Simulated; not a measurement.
# 1 ML Co on Nb(001), 2 substrate layers: parallel and opposed starts, part 2 of 2

Wanted: the moments of 1 ML Co on Nb(001), 2 substrate layers and the energy of each order that was tried.

Plane-wave spin-polarised DFT; first run at PBE; each input names its own settings.

So far: Starting point; A first, coarse relaxation; Relaxation.

## 4. Order 1, typed as ferro +

Level of this step: PBE; plane-wave spin-polarised DFT, collinear, PAW, self-consistent single point; PAW set soft_1.

The density is converged from the given moments; the state reached depends on that start.

All moments start parallel, the simplest order.

Input file input.yaml:

```yaml
crystal:
  lattice:
    - [3.3279, 0.0, 0.0]
    - [0.0, 3.3279, 0.0]
    - [0.0, 0.0, 16.969379]
  atoms:
    - { symbol: Nb, position: [0.0, 0.0, 0.42442709] }
    - { symbol: Nb, position: [0.5, 0.5, 0.51567585] }
    - { symbol: Co, position: [0.0, 0.0, 0.57046106], spin: 2.0 }
magnetization:
  spin_polarized: true
kpoints:
  mp_grid: { grid: [10, 10, 1] }
hamiltonian:
  xc: pbe
  pseudopotentials: { kind: paw, paw: { folder: soft_1 } }
scf:
  occupations: { method: fermi_dirac, width: 0.05 }
checkpoint:
  write: ground.run
  compress: false
  write_wavefunctions: false
  write_every: 100000
```

Run with:

```sh
$ dft run input.yaml --threads 4 --pin off --max-ram 8192MiB --backend cpu --events-out ev --progress --plain --runs-dir out
```

Numbers of over 12 decimals in the logs are rounded to 6 here.

What it wrote:

```text
[...]
Crystal: 3 atoms, lattice volume = 187.934 Å³
Basis set: ecut = 420 eV, 3705 PW (Γ)
Bands: 27, of which v1, the nominal top of the filled ones, is band 22 counted from 1 (21 counted from 0)
Symmetry: 8 space group operations
[...]
k-points: 21 of 100
[...]
Starting moments: Σ|m| = 2 μB on 1 of 3 sites
[...]
SCF iter   1: F=—  HF=-14228.688854 eV  |F-HF|=—  |Δ(HF+E_count)|=         —  Δρ=5.99e-2 (↑3.79e-2 ↓5.99e-2)  dr2=1.94e1  dr2_m=3.09e0  M=0.577 μB ∫|m|=0.758 μB  β_m=0.30  ethr=3.10e-3  ⟨swp⟩=8.4  Hψ=5815  notcnv=0
[...]
SCF iter  17: F=-14227.529869 eV  HF=-14227.529869 eV  |F-HF|=3.64e-11  |Δ(HF+E_count)|=  4.91e-11  Δρ=1.74e-7 (↑1.74e-7 ↓1.59e-7)  dr2=1.27e-10  dr2_m=2.49e-11  M=0.000 μB ∫|m|=0.000 μB  ethr=3.24e-12  ⟨swp⟩=1.4  Hψ=3163  notcnv=0
SCF 1 converged in 17 iterations: F = -14227.529869 eV  dr2 = 1.27e-10
[...]
SCF converged after 17 iterations
Magnetization: 0.0000 μB (21.5000 up, 21.5000 down)
Absolute magnetization: 0.0000 μB (∫|ρ↑−ρ↓|, with the PAW one-centre terms)
[...]
Per-site moments (μB) at R_I (Å): [(-3.365481283215091e-6, 1.022219), (6.644539130818133e-6, 1.043694), (3.1435099855544485e-6, 1.022219)]
Free energy (F): -14227.529869 eV
[...]
Internal energy: -14227.493312 eV  (E = F + TS)
E sigma→0 (E₀):  -14227.511590 eV
Entropy (-TS):   -0.036556 eV (-12.185 meV/atom)
Fermi energy:    1.606812 eV
[...]
```

It took 6.2 s on 4 threads of Arm Neoverse V2, shared host; peak memory 0.51 GiB; 24 s of CPU time.

The column dr2 measures how far the density is from self-consistency, as an energy; F and HF (Harris–Foulkes) agree once it is small.

The site moment vanishes on all atoms.

The run ends non-magnetic by the rule used here (no moment over 0.15 μB; the largest is 0.000).

## 5. Start 2: antiferro q=(1/2,1/2,0) +−

Wavevectors q are in fractions of the reciprocal vectors of the first cell as typed.

Opposed moments come next; the k mesh has the same density, so that energies compare.

This order needs a doubled cell of 6 atoms.

input.yaml, the sections that differ from step 4:

```yaml
crystal:
  lattice:
    - [6.6558, 0.0, 0.0]
    - [3.3279, 3.3279, 0.0]
    - [0.0, 0.0, 16.969379]
  atoms:
    - { symbol: Nb, position: [0.0, 0.0, 0.42442709] }
    - { symbol: Nb, position: [0.5, 0.0, 0.42442709] }
    - { symbol: Nb, position: [0.0, 0.5, 0.51567585] }
    - { symbol: Nb, position: [0.5, 0.5, 0.51567585] }
    - { symbol: Co, position: [0.0, 0.0, 0.57046106], spin: 2.0 }
    - { symbol: Co, position: [0.5, 0.0, 0.57046106], spin: -2.0 }
kpoints:
  mp_grid: { grid: [5, 10, 1] }
output:
  write_density: true
  write_potential: true
  elf: true
  volumetric_format: npy
# magnetization, hamiltonian, scf, checkpoint: as in step 4
```

What it wrote:

```text
[...]
Crystal: 6 atoms, lattice volume = 375.869 Å³
Basis set: ecut = 420 eV, 7329 PW (Γ)
Bands: 54, of which v1, the nominal top of the filled ones, is band 43 counted from 1 (42 counted from 0)
Symmetry: 8 space group operations
[...]
k-points: 12 of 50
[...]
Starting moments: Σ|m| = 4 μB on 2 of 6 sites
Starting magnetic order: antiferromagnet; a translation exchanges its spin sublattices: spin-degenerate at every k-point
[...]
the translation (0.5, 0, 0) carries every atom to within crystal.symmetry.tolerance of an atom of its element with the starting moment reversed, but both spin channels are solved: the dense FFT box has an odd point count along it
SCF iter   1: F=—  HF=-28457.286920 eV  |F-HF|=—  |Δ(HF+E_count)|=         —  Δρ=3.93e-2 (↑3.93e-2 ↓3.93e-2)  dr2=3.82e1  dr2_m=2.92e0  M=-0.002 μB ∫|m|=2.307 μB  β_m=0.30  ethr=3.10e-3  ⟨swp⟩=9.0  Hψ=6252  notcnv=0  defer=4
[...]
SCF iter  20: F=-28455.059742 eV  HF=-28455.059742 eV  |F-HF|=1.75e-9  |Δ(HF+E_count)|=  5.20e-10  Δρ=3.72e-7 (↑3.72e-7 ↓3.21e-7)  dr2=1.92e-9  dr2_m=8.11e-12  M=0.000 μB ∫|m|=0.000 μB  ethr=1.00e-12  ⟨swp⟩=3.2  Hψ=2873  notcnv=0
SCF 1 converged in 20 iterations: F = -28455.059742 eV  dr2 = 1.92e-9
[...]
Starting moments: Σ|m| = 22 μB on 6 of 6 sites
SCF iter   1: F=—  HF=-28457.857627 eV  |F-HF|=—  |Δ(HF+E_count)|=         —  Δρ=1.38e-1 (↑1.38e-1 ↓1.13e-1)  dr2=1.49e2  dr2_m=3.72e1  M=5.405 μB ∫|m|=6.186 μB  β_m=0.30  ethr=3.10e-3  ⟨swp⟩=8.4  Hψ=6439  notcnv=0
[...]
SCF iter  35: F=-28455.059742 eV  HF=-28455.059742 eV  |F-HF|=1.11e-9  |Δ(HF+E_count)|=  6.33e-10  Δρ=3.65e-7 (↑3.30e-7 ↓3.65e-7)  dr2=1.27e-9  dr2_m=5.88e-11  M=0.000 μB ∫|m|=0.000 μB  ethr=1.00e-12  ⟨swp⟩=1.2  Hψ=4024  notcnv=0
SCF 2 converged in 35 iterations: F = -28455.059742 eV  dr2 = 1.27e-9
[...]
WARN: The output density's exchange-correlation potential varies sharply where the density is thin. Do not read a vacuum level from v_tot or v_xc, or from such a field of the output density. On a cell that repeats whose density bears no net charge and no dipole along the vacuum's axis use v_es (v_loc + v_h of the components); under efield.dipole_correction with no amplitude use v_es + v_field, which holds any externa [...]
SCF converged after 20 iterations
Magnetization: 0.0000 μB (43.0000 up, 43.0000 down)
Absolute magnetization: 0.0000 μB (∫|ρ↑−ρ↓|, with the PAW one-centre terms)
[...]
Per-site moments (μB) at R_I (Å): [(3.6751201326682293e-6, 1.022219), (3.954707489940955e-6, 1.022219), (1.4874235890050325e-6, 1.043694), (1.487423588934737e-6, 1.043694), (-8.054243344049675e-6, 1.022219), (1.3044558247999028e-5, 1.022219)]
Free energy (F): -28455.059742 eV
[...]
Internal energy: -28454.986629 eV  (E = F + TS)
E sigma→0 (E₀):  -28455.023186 eV
Entropy (-TS):   -0.073113 eV (-12.185 meV/atom)
Fermi energy:    1.606809 eV
[...]
--- Band table (eV; the first three rows and the last of 24) ---
  k-point 0 ↑: bands = [... 39 lower, 0.6824, 0.9894, 1.0383, 1.8084, 1.8084, 1.9072, 2.0321, 2.0321, ... 7 higher]
  k-point 1 ↑: bands = [... 39 lower, 0.8712, 0.9798, 1.2347, 1.6212, 1.8683, 1.8867, 1.9157, 2.1890, ... 7 higher]
  k-point 2 ↑: bands = [... 39 lower, 0.8874, 1.2286, 1.4536, 1.5437, 1.5734, 1.9300, 1.9380, 2.5415, ... 7 higher]
  k-point 11 ↓: bands = [... 39 lower, 0.8057, 1.1663, 1.1663, 1.4350, 1.4350, 2.0660, 2.0660, 2.3965, ... 7 higher]
```

Run time: 1.7 min. Hardware: 4 threads; peak memory 1.1 GiB.

The site moment vanishes on all atoms.

The run ends non-magnetic by the rule used here (no moment over 0.15 μB; the largest is 0.000).

## 6. Summary of results

| Property | Result |
| --- | --- |
| lowest state found | non-magnetic |
| starts that kept a moment | 0 of 2 |

None of the 2 starts keeps a moment, so these runs find no magnetism at this level; orders in larger cells may still exist. The runs' energies spread over under 0.001 meV an atom.

To bear in mind: Only free energies at a smearing of 0.05 eV are compared; with states at the Fermi level the differences shift at zero width. Only 1 distinct end states were reached, which is no proof of the ground state: further patterns and wavevectors are not in the ranking.

[Logs and program files are shortened in this print: banners, set-up blocks, solver, clock and traceback lines can be left out without a mark of their own.]

[Logs are printed without paths, hosts, clocks, repeated set-up lines and the standing remarks that a program may print on its own settings, such as how far it seeks lower states.]

[Hosts, paths, dates, database ids (printed as entryN), source tags and the programs' standing remarks are cut or masked in the printed files.]

[Where a cell is said to come from a database of computed structures, the database is the Materials Project.]
